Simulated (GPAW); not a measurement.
# Fe4 on W4 001: which magnetic order is lowest, part 2 of 2

Does Fe4 on W4 001 prefer parallel or opposed moments, or none?

GPAW 26.7.0; PBE; plane waves with GPAW's PAW setups, scalar-relativistic.

So far. Step 2 (Start 1: ferro ++++): After 70 cycles the largest moment stands at 2.87 μB.

## 3. Start 2: ferri +++-

An opposed order shows whether the pairs that it reverses prefer unlike signs.

File order2.py:

```python
import json
import numpy as np
from ase import Atoms
from ase.parallel import paropen, parprint
from gpaw import GPAW

atoms = Atoms(['W', 'W', 'W', 'W', 'Fe', 'Fe', 'Fe', 'Fe'],
    cell=[[3.165, 0.0, 0.0],
         [0.0, 3.165, 0.0],
         [0.0, 0.0, 21.660859]],
    scaled_positions=[[0.0, 0.0, 0.276997],
         [0.5, 0.5, 0.350045],
         [0.0, 0.0, 0.423093],
         [0.5, 0.5, 0.49614],
         [0.0, 0.0, 0.559855],
         [0.5, 0.5, 0.614238],
         [0.0, 0.0, 0.66862],
         [0.5, 0.5, 0.723003]],
    pbc=True,
    magmoms=[0.0, 0.0, 0.0, 0.0, 2.6, 2.6, 2.6, -2.6])
atoms.calc = GPAW(mode={'name': 'pw', 'ecut': 450},
    xc='PBE',
    kpts={'size': (18, 18, 1), 'gamma': True},
    occupations={'name': 'fermi-dirac', 'width': 0.05},
    convergence={'density': 1e-05, 'energy': 1e-05},
    maxiter=200,
    mixer={'name': 'pulay', 'beta': 0.03, 'nmaxold': 8, 'weight': 100},
    symmetry={'tolerance': 1e-4},
    txt='order2.txt')
e = atoms.get_potential_energy(force_consistent=True)
res = {'free_energy': e, 'energy_sigma0': atoms.get_potential_energy(), 'fermi_energy': atoms.calc.get_fermi_level()}
res['moments'] = atoms.get_magnetic_moments().tolist()
res['total'] = atoms.get_magnetic_moment()
parprint('site moments (muB):', np.round(res['moments'], 3))
parprint(f"total moment: {res['total']:.3f} muB")
parprint(f'free energy: {e:.6f} eV')
atoms.calc.write('order2.gpw')
with paropen('results.json', 'w') as f:
    json.dump(res, f)
```

Command:

```console
OMP_NUM_THREADS=1 mpirun -n 4 gpaw python order2.py > order2.log
```

Numbers of over 12 decimals in the logs are rounded to 6 here.

What it wrote:

```text
site moments (muB): [ 0.206 -0.027  0.029 -0.18   1.879  2.16   1.018 -2.977]
total moment: 2.008 muB
free energy: -76.795276 eV

--- order2.txt ---
Input parameters:
  mode=PW(ecut=450),
  convergence={'density': 1e-05, 'energy': 1e-05},
  kpts=MonkhorstPack(size=(18, 18, 1), gamma=True),
  maxiter=200,
  mixer=Pulay(name='pulay', nmaxold=8, beta=0.03, weight=100, sigma=0.015, g_ss=None),
  occupations=Occupations(name='fermi-dirac', width=0.05),
  symmetry=Symmetry(tolerance=0.0001),
  xc=XC(name='PBE')

Diagonalizing LCAO Hamiltonian
Converting LCAO to pw mode
   .-------.
  /|       |
 * |       |
 | |       |
 | |       |
 | |       |
 | |       |
 | |       |
 | |  Fe   |
 | |       |
 | |       |
 Fe|  Fe   |
 | |       |
 | |       |
 Fe|       |
 | |  W    |
 | |       |
 | |       |
 W |       |
 | |  W    |
 | |       |
 | |       |
 W |       |
 | |       |
 | |       |
 | |       |
 | |       |
 | .-------.
 |/       /
 *-------*

Atoms  # Å, Bohr magnetons
|   | symbol |        x |        y |         z |    initial magnetic moments |
|---|--------|----------|----------|-----------|-----------------------------|
| 0 |      W | 0.000000 | 0.000000 |  5.999993 | ( 0.0000,  0.0000,  0.0000) |
| 1 |      W | 1.582500 | 1.582500 |  7.582275 | ( 0.0000,  0.0000,  0.0000) |
| 2 |      W | 0.000000 | 0.000000 |  9.164558 | ( 0.0000,  0.0000,  0.0000) |
| 3 |      W | 1.582500 | 1.582500 | 10.746819 | ( 0.0000,  0.0000,  0.0000) |
| 4 |     Fe | 0.000000 | 0.000000 | 12.126940 | ( 0.0000,  0.0000,  2.6000) |
| 5 |     Fe | 1.582500 | 1.582500 | 13.304923 | ( 0.0000,  0.0000,  2.6000) |
| 6 |     Fe | 0.000000 | 0.000000 | 14.482884 | ( 0.0000,  0.0000,  2.6000) |
| 7 |     Fe | 1.582500 | 1.582500 | 15.660866 | ( 0.0000,  0.0000, -2.6000) |

Unit cell  # Å
| periodic |        x |        y |         z |   lengths |    angles |
|----------|----------|----------|-----------|-----------|-----------|
|      yes | 3.165000 | 0.000000 |  0.000000 |  3.165000 | 90.000000 |
|      yes | 0.000000 | 3.165000 |  0.000000 |  3.165000 | 90.000000 |
|      yes | 0.000000 | 0.000000 | 21.660859 | 21.660859 | 90.000000 |

Number of symmetries: 8

BZ-sampling:
  Number of BZ points: 324
  Number of IBZ points: 55

  Monkhorst-Pack size: [18, 18, 1]
  Monkhorst-Pack shift: [0.027778, 0.027778, 0.0]

Plane wave coefficients: 4763
Cutoff: 450.000000 eV

Spin-components: 2 (collinear spins)
Bands:           60
Projectors:      48
Spin-degeneracy: 1
Datatype:        complex128

Parallelization:
  kpt:    4
  domain: 1
  band:   1

Density:
  Valence electrons: 88.0
  Components: 2
  Grid points: [ 16  16 108]
  Charge: 0.0  # |e|

Potential:
  Grid points: [ 16  16 108]

[... setups left out ...]
Reference energy: -1893564.505020  # eV

eigensolver:
  PPCG
  Converge bands: occupied
  niter=2

density mixing:
  Pulay-Mixer
  Linear mixing parameters: 0.03
  Old densities: 8
  Fourier metric: weight=100, sigma=0.015

occupation numbers:
  Fermi-Dirac:
    width: 0.0500  # eV

poisson solver:
  ecut: 3600.000000  # eV

xc functional:
  name: PBE with 2 nearest neighbor stencil

convergence criteria:
- Maximum integral of absolute [dens]ity change: 1e-05 electrons / valence electron
- Maximum [total energy] change in last 3 cyles: 1e-05 eV / valence electron
- Maximum integral of absolute [eigenst]ate change: 4e-08 eV^2 / valence electron
maximum number of iterations: 200

SCF iterations
|iter     |      energy | eigst |  dens |  magmom |
|---------|-------------|-------|-------|---------|
|iter:   1|       0s |  -84.835479 | +0.24 |       |  +5.2074|
|iter:   2|      10s | -101.160515 | -0.08 | -0.77 |  +5.0991|
|iter:   3|      20s |  -78.341279 | -0.92 | -0.60 |  +5.0736|
|iter:   4|      31s |  -77.947567 | -2.23 | -1.02 |  +5.0365|
|iter:   5|      41s |  -77.580076 | -2.31 | -1.08 |  +4.9705|
|iter:   6|      51s |  -77.108024 | -2.11 | -1.10 |  +4.8721|
|iter:   7|      62s |  -76.641251 | -1.67 | -1.16 |  +4.6752|
|iter:   8|      72s |  -76.556108 | -2.25 | -1.27 |  +4.5398|
|iter:   9|      82s |  -76.491828 | -2.33 | -1.28 |  +4.3857|
|iter:  10|      92s |  -76.482773 | -2.59 | -1.38 |  +4.2148|
[... 69 iterations left out ...]
|iter:  80|     772s |  -76.759937c| -8.26c| -4.78 |  +2.0072|
|iter:  81|     777s |  -76.759938c| -8.59c| -4.82 |  +2.0073|
|iter:  82|     781s |  -76.759938c| -8.78c| -4.86 |  +2.0073|
|iter:  83|     786s |  -76.759938c| -9.23c| -4.86 |  +2.0073|
|iter:  84|     791s |  -76.759938c| -9.23c| -4.87 |  +2.0073|
|iter:  85|     795s |  -76.759939c| -9.10c| -4.88 |  +2.0074|
|iter:  86|     800s |  -76.759939c| -9.19c| -4.92 |  +2.0074|
|iter:  87|     804s |  -76.759940c| -9.33c| -4.95 |  +2.0075|
|iter:  88|     809s |  -76.759941c| -9.24c| -4.99 |  +2.0077|
|iter:  89|     814s |  -76.759941c| -9.07c| -5.05c|  +2.0079|

Converged in 89 steps
Energy contributions relative to reference atoms: (reference = -1893564.505020)

Energy contributions:
  Kinetic:          26.062096
  Coulomb:         -31.336640
  Zero:              0.512782
  External:          0.000000
  Xc:              -71.962845
  Entropy:          -0.070669
  Spinorbit:         0.000000
  ----------------------------
  Free energy:     -76.795276
  Extrapolated:    -76.759941

dipole moment: (-39.130571, -39.130571, 0.064343)  # |e|*Ang

Total magnetic moment: (0.000000, 0.000000, 2.007861)

Local magnetic moments
|        x |        y |         z |
|----------|----------|-----------|
| 0.000000 | 0.000000 |  0.206368 |  # W    0
| 0.000000 | 0.000000 | -0.027377 |  # W    1
| 0.000000 | 0.000000 |  0.028583 |  # W    2
| 0.000000 | 0.000000 | -0.179624 |  # W    3
| 0.000000 | 0.000000 |  1.878503 |  # Fe   4
| 0.000000 | 0.000000 |  2.159646 |  # Fe   5
| 0.000000 | 0.000000 |  1.018482 |  # Fe   6
| 0.000000 | 0.000000 | -2.976928 |  # Fe   7

Fermi level: 4.513
Eigenvalues  # (at kpt = [-0.000, -0.000, 0.000])
| band index |      eig [eV] | occ [0-1] |      eig [eV] | occ [0-1] |
|------------|---------------|-----------|---------------|-----------|
|          0 |       -69.284 |     1.000 |       -69.312 |     1.000 |
|        ... |               |           |               |           |
|         38 |         3.560 |     1.000 |         3.947 |     1.000 |
|         39 |         3.560 |     1.000 |         3.947 |     1.000 |
|         40 |         3.866 |     1.000 |         3.960 |     1.000 |
|         41 |         3.947 |     1.000 |         4.320 |     0.980 |
|         42 |         4.140 |     0.999 |         4.357 |     0.958 |
|         43 |         4.140 |     0.999 |         4.357 |     0.958 |
|         44 |         4.156 |     0.999 |         4.461 |     0.741 |
|         45 |         4.192 |     0.998 |         4.527 |     0.430 |
|         46 |         4.691 |     0.028 |         4.803 |     0.003 |
|         47 |         4.869 |     0.001 |         4.803 |     0.003 |
|         48 |         4.869 |     0.001 |         4.804 |     0.003 |
|         49 |         4.877 |     0.001 |         5.547 |     0.000 |
|         50 |         5.477 |     0.000 |         5.675 |     0.000 |
|         51 |         5.600 |     0.000 |         5.986 |     0.000 |
|         52 |         5.706 |     0.000 |         5.986 |     0.000 |
|        ... |               |           |               |           |
|         59 |         8.013 |     0.000 |         8.123 |     0.000 |

No gap
No difference between direct/indirect transitions
```

Elapsed: 14 min, on 4 MPI ranks of Arm Neoverse V2, shared host; peak memory 1.4 GiB.

Spin moment in the augmentation sphere by atom:

| atom | spin moment in the augmentation sphere (μB) |
| --- | --- |
| W1 | 0.21 |
| W2 | -0.03 |
| W3 | 0.03 |
| W4 | -0.18 |
| Fe5 | 1.88 |
| Fe6 | 2.16 |
| Fe7 | 1.02 |
| Fe8 | -2.98 |

Numbers from this step:

| Property | Result |
| --- | --- |
| magnetization | 2.008 μB |
| final state | ferrimagnetic |

It lies 105 meV a seeded atom over the first start, and its largest moment is 2.98 μB against 2.87 μB.

## 4. Energies of the orders

These are free energies at a smearing of 0.05 eV, so its entropy term is in the differences. They are divided by the number of seeded atoms, so that cells of unlike size compare.

Orders:

```csv
start,final state,typed order kept,energy over the lowest (meV a seeded atom),largest site moment (μB),net moment (μB a primitive cell),mesh matched,CPU time (s)
ferro ++++,ferromagnetic,yes,0,2.865,9.454,yes,2571
ferri +++-,ferrimagnetic,yes,105,2.977,2.008,yes,3321
```

## 5. Outcome

```yaml
lowest_state_found: ferromagnetic (typed ferro ++++)
largest_site_moment: 2.87 μB
next_state: ferrimagnetic, 105 meV a seeded atom higher
```

The lowest state found is ferromagnetic, reached from the start ferro ++++, with moments up to 2.87 μB. The next state costs 105 meV a seeded atom. This is the lowest of 2 finished starts, no proof of the ground state.

[Logs and program files are shortened in this print: banners, set-up blocks, solver, clock and traceback lines can be left out without a mark of their own.]

[Logs are printed without paths, hosts, clocks, repeated set-up lines and the standing remarks that a program may print on its own settings, such as how far it seeks lower states.]

[Hosts, paths, dates, database ids (printed as entryN), source tags and the programs' standing remarks are cut or masked in the printed files.]

[Where a cell is said to come from a database of computed structures, the database is the Materials Project.]
